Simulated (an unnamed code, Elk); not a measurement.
# Bonding as seen by X-rays: Cu2Ni

Structure refinements treat a crystal as free atoms side by side. For a made-up structure of Cu2Ni (cell and positions from a PBE relaxation) the runs below show what the calculated density changes in F(hkl).

Main program and level: Elk 11.2.3 (patched build); DFT, PBE, all-electron APW+lo, Dirac cores, scalar-relativistic bands, static density, no spin.

This account leaves out most program logs.

The structure was built from a prototype and need not be the compound's stable phase.

## (1) Starting point

It takes space group R32 (No. 155, trigonal). Conventional cell: a = 4.375 Å, b = 4.375 Å, c = 12.531 Å, α = 90.00°, β = 90.00°, γ = 120.00°. Nearest to Cu lie 8 Cu at 2.52 to 2.55 Å and 4 Ni at 2.54 to 2.55 Å. Nearest to Cu lie 6 Ni at 2.53 Å and 6 Cu at 2.55 Å. Nearest to Ni lie 9 Cu at 2.53 to 2.55 Å and 3 Ni at 2.53 Å. Farther neighbours are not listed.

Coordinates:

```cif
data_structure
_symmetry_space_group_name_H-M 'P 1'
_symmetry_Int_Tables_number 1
_cell_length_a 4.8814
_cell_length_b 4.8814
_cell_length_c 4.8814
_cell_angle_alpha 53.246
_cell_angle_beta 53.246
_cell_angle_gamma 53.246
_cell_volume 69.24
loop_
_atom_site_label
_atom_site_type_symbol
_atom_site_fract_x
_atom_site_fract_y
_atom_site_fract_z
_atom_site_occupancy
Cu1 Cu 0.33192 0.00000 0.66808 1
Cu2 Cu 0.50000 0.50000 0.50000 1
Cu3 Cu 0.00000 0.66808 0.33192 1
Cu4 Cu 0.66808 0.33192 0.00000 1
Ni5 Ni 0.83327 0.83327 0.83327 1
Ni6 Ni 0.16673 0.16673 0.16673 1
```

## (2) Ground state and structure factors

An all-electron density is needed, since X-rays see the cores too. Task 0 finds the density and task 195 Fourier-transforms it; tshift is off so that phases refer to the origin typed.

The input, elk.in:

```
tasks
  0
  195

xctype
  20

spinpol
  .false.

rgkmax
  7.0

gmaxvr
  14.0

lmaxo
  7

lmaxapw
  8

swidth
  0.002

tshift
  .false.

ramdisk
  .false.

hmaxvr
  5.5

maxscl
  120

epspot
  1e-06

sppath
  './'

avec
  4.13365830153 2.38656873344 7.89358439998
  -4.13365830153 2.38656873344 7.89358439998
  0.00000000000 -4.77313746594 7.89358440027

atoms
  2
  'Cu.in'
  4
  0.3319156132 -0.0000000000 0.6680843868   0.000000 0.000000 0.000000
  0.5000000000 0.5000000000 0.5000000000   0.000000 0.000000 0.000000
  0.0000000000 0.6680843868 0.3319156132   0.000000 0.000000 0.000000
  0.6680843868 0.3319156132 0.0000000000   0.000000 0.000000 0.000000
  'Ni.in'
  2
  0.8332690319 0.8332690319 0.8332690319   0.000000 0.000000 0.000000
  0.1667309681 0.1667309681 0.1667309681   0.000000 0.000000 0.000000

ngridk
  6 6 6
```

Command:

```console
$ OMP_NUM_THREADS=4 elk
```

Run time: 81 s. Hardware: 4 threads of Intel Xeon Platinum 8375C at 2.90GHz (Ice Lake), shared host; peak memory 0.2 GiB.

SFACRHO.OUT:

```text

h k l indices transformed by vhmat matrix:
   1.000000000       0.000000000       0.000000000    
   0.000000000       1.000000000       0.000000000    
   0.000000000       0.000000000       1.000000000    

      h      k      l  multipl.   |H|            Re(F)            Im(F)           |F|

      0      0      0      1   0.0000000       172.00000      0.63973092E-17   172.00000    
     -1     -1     -1      2  0.79598633       1.9905243      0.22289328E-14   1.9905243    
      0     -1      0      6  0.91680900     -0.61581524      0.42147093E-13  0.61581524    
      0     -1     -1      6   1.0255422       1.3617947     -0.90778355E-13   1.3617947    
     -2     -1     -1      6   1.3771453       1.4601601     -0.28530340E-12   1.4601601    
      0      1     -1      3   1.5200060       31.136281       57.524113       65.410180    
      1      0     -1      3   1.5200060       31.136281      -57.524113       65.410180    
      2      1      2      6   1.5906362     -0.62825075      0.55115430E-13  0.62825075    
     -2     -2     -2      2   1.5919727       128.29408      0.59763261E-13   128.29408    
      0     -2     -1      6   1.7158125      -92.699344       54.705811       107.63779    
     -2      0     -1      6   1.7158125      -92.699344      -54.705811       107.63779    
      1     -1     -1      6   1.7750935      -1.6766373     -0.19452505E-13   1.6766373    
      2      0      0      6   1.8336180      0.36015600      0.12644128E-12  0.36015600    
     -2      0     -2      6   2.0510844      0.45928030      0.36959759E-12  0.45928030    
     -2     -2     -3      6   2.0541928     -0.79274902      0.97262523E-14  0.79274902    
     -1     -3     -1      6   2.2001231      -1.4913908     -0.23667214E-12   1.4913908    
     -2     -3     -1      6   2.2010895       25.908290      -48.297896       54.808086    
      3      1      2      6   2.2010895       25.908290       48.297896       54.808086
```

Elk indexes on the primitive cell of elk.in and gives |H| = 4π sin θ/λ in inverse bohr. Below, one row stands for each form hkl of the conventional cell (m members, Friedel mates merged), F is for one primitive cell and the density is static (no thermal factor). Free-atom factors are Waasmaier and Kirfel's, and R is Σm||F|−|F'||/Σm|F|.

| hkl | m | sin θ/λ (Å⁻¹) | abs F, DFT | neutral atoms | diff. | abs of complex diff. |
| --- | --- | --- | --- | --- | --- | --- |
| 003 | 2 | 0.120 | 1.990 | 2.677 | -0.687 | 0.687 |
| 101 | 6 | 0.138 | 0.616 | 0.997 | -0.381 | 0.381 |
| 012 | 6 | 0.154 | 1.362 | 1.756 | -0.394 | 0.394 |
| 104 | 6 | 0.207 | 1.460 | 1.801 | -0.341 | 0.341 |
| 110 | 6 | 0.229 | 65.410 | 66.154 | -0.744 | 0.897 |
| 015 | 6 | 0.239 | 0.628 | 0.907 | -0.279 | 0.279 |
| 006 | 2 | 0.239 | 128.294 | 129.881 | -1.587 | 1.587 |
| 113 | 12 | 0.258 | 107.638 | 108.993 | -1.356 | 1.376 |
| 021 | 6 | 0.267 | 1.677 | 1.919 | -0.242 | 0.242 |
| 202 | 6 | 0.276 | 0.360 | 0.572 | -0.212 | 0.212 |
| 024 | 6 | 0.308 | 0.459 | 0.605 | -0.146 | 0.146 |
| 107 | 6 | 0.309 | 0.793 | 0.941 | -0.148 | 0.148 |
| 205 | 6 | 0.331 | 1.491 | 1.612 | -0.121 | 0.121 |
| 116 | 12 | 0.331 | 54.808 | 55.272 | -0.464 | 0.494 |
| 018 | 6 | 0.345 | 1.159 | 1.248 | -0.089 | 0.089 |
| 211 | 12 | 0.351 | 1.317 | 1.406 | -0.089 | 0.104 |
| 122 | 12 | 0.358 | 1.052 | 1.124 | -0.071 | 0.088 |
| 009 | 2 | 0.359 | 1.984 | 2.058 | -0.074 | 0.074 |

## (3) The highest occupied states alone

An energy window below the Fermi level keeps the highest occupied states, to see at which angles they scatter; shallow core shells can lie inside it and anion s states outside. No new self-consistency is needed.

Changes to elk.in since step 2:

```diff
@@ -1,3 +1,2 @@
 tasks
-  0
   195
@@ -40,2 +39,5 @@
 
+wsfac
+  -0.121780 0.545720
+
 sppath
```

Command:

```console
$ OMP_NUM_THREADS=4 elk
```

Run time: 11 s. Hardware: 4 threads; peak memory 0.2 GiB; 17 s of CPU time.

States within 10 eV below the Fermi level hold 64.00 electrons; any levels below the window count with the cores. Their amplitudes can exceed the total, where window and core parts have opposite phase:

| hkl | sin θ/λ (Å⁻¹) | abs F, window | abs F, all |
| --- | --- | --- | --- |
| 003 | 0.120 | 1.887 | 1.990 |
| 101 | 0.138 | 0.802 | 0.616 |
| 012 | 0.154 | 1.040 | 1.362 |
| 104 | 0.207 | 1.027 | 1.460 |
| 110 | 0.229 | 17.352 | 65.410 |
| 015 | 0.239 | 0.760 | 0.628 |
| 006 | 0.239 | 33.089 | 128.294 |
| 113 | 0.258 | 26.735 | 107.638 |
| 021 | 0.267 | 0.995 | 1.677 |
| 202 | 0.276 | 0.645 | 0.360 |

## (4) Another functional

The difference from free atoms is small, so it is set against the change that LDA (Perdew-Wang) makes.

Changes to elk.in since step 3:

```diff
@@ -1,2 +1,3 @@
 tasks
+  0
   195
@@ -4,3 +5,3 @@
 xctype
-  20
+  3
 
@@ -39,5 +40,2 @@
 
-wsfac
-  -0.121780 0.545720
-
 sppath
```

Command:

```console
$ OMP_NUM_THREADS=4 elk
```

Wall time 60 s (4 threads); peak memory 0.2 GiB; 3.3 min of CPU time.

Against the first run R = 0.05 %; the largest change is -0.094 at 300.

## (5) Basis size

A smaller basis shows how fast F responds to it; the change is likely larger than the basis error of the first run, but doesn't show convergence.

Changes to elk.in since step 4:

```diff
@@ -5,3 +5,3 @@
 xctype
-  3
+  20
 
@@ -11,3 +11,3 @@
 rgkmax
-  7.0
+  5.5
```

Command:

```console
$ OMP_NUM_THREADS=4 elk
```

Elapsed: 68 s, on 4 threads; peak memory 0.2 GiB; 3.9 min of CPU time.

Against the first run R = 0.04 %; the largest change is +0.158 at 300.

## (6) Settings against the effect

| run | R against the first run (%) | R against neutral atoms, low angle (%) | wall time |
| --- | --- | --- | --- |
| PBE, rgkmax 7 | 0.00 | 1.84 | 81 s |
| LDA (Perdew-Wang) | 0.05 | 1.87 | 60 s |
| rgkmax 5.5 | 0.04 | 1.87 | 68 s |

## (7) Results

```json
{
 "R against neutral atoms, sin θ/λ < 0.3 Å⁻¹": "1.84 %",
 "R against neutral atoms, 0.3 to 0.82 Å⁻¹": "0.53 %"
}
```

In words: Independent neutral atoms miss the calculated amplitudes by R = 1.84 % below 0.3 Å⁻¹ and 0.53 % from there to 0.82 Å⁻¹; by shells, 47.66 % below 0.15 Å⁻¹ (2 forms), 1.66 % 0.15 to 0.3 (8 forms), 0.69 % 0.3 to 0.45 (18 forms), 0.50 % above 0.45 (116 forms). Bonding, aspherical density and the tables' own atoms all enter these figures, and the runs don't part them. The largest change of an amplitude is -1.59 electrons, at 006. R counts amplitudes alone; phases shift too. Weak lines can change much in proportion: 101 goes from 1.00 to 0.62. The window's part falls from 64.0 electrons at the origin to at most 13.65 between 0.45 and 0.82 Å⁻¹, where compact states inside the window still scatter. Below 0.3 Å⁻¹ the changes that finished (LDA (Perdew-Wang) and rgkmax 5.5) move F by R = 0.04 % at most, against the 1.84 % that separates it from free atoms. The k-mesh has no finished test. These runs have no spin, though d or f shells may be open. Part of the difference isn't bonding: the tables are fits to free atoms and ions calculated by other methods than this functional. Thermal motion, anomalous dispersion and extinction are left out.

[Logs are printed without paths, hosts, clocks, repeated set-up lines and the standing remarks that a program may print on its own settings, such as how far it seeks lower states.]

[Hosts, paths, dates, database ids (printed as entryN), source tags and the programs' standing remarks are cut or masked in the printed files.]
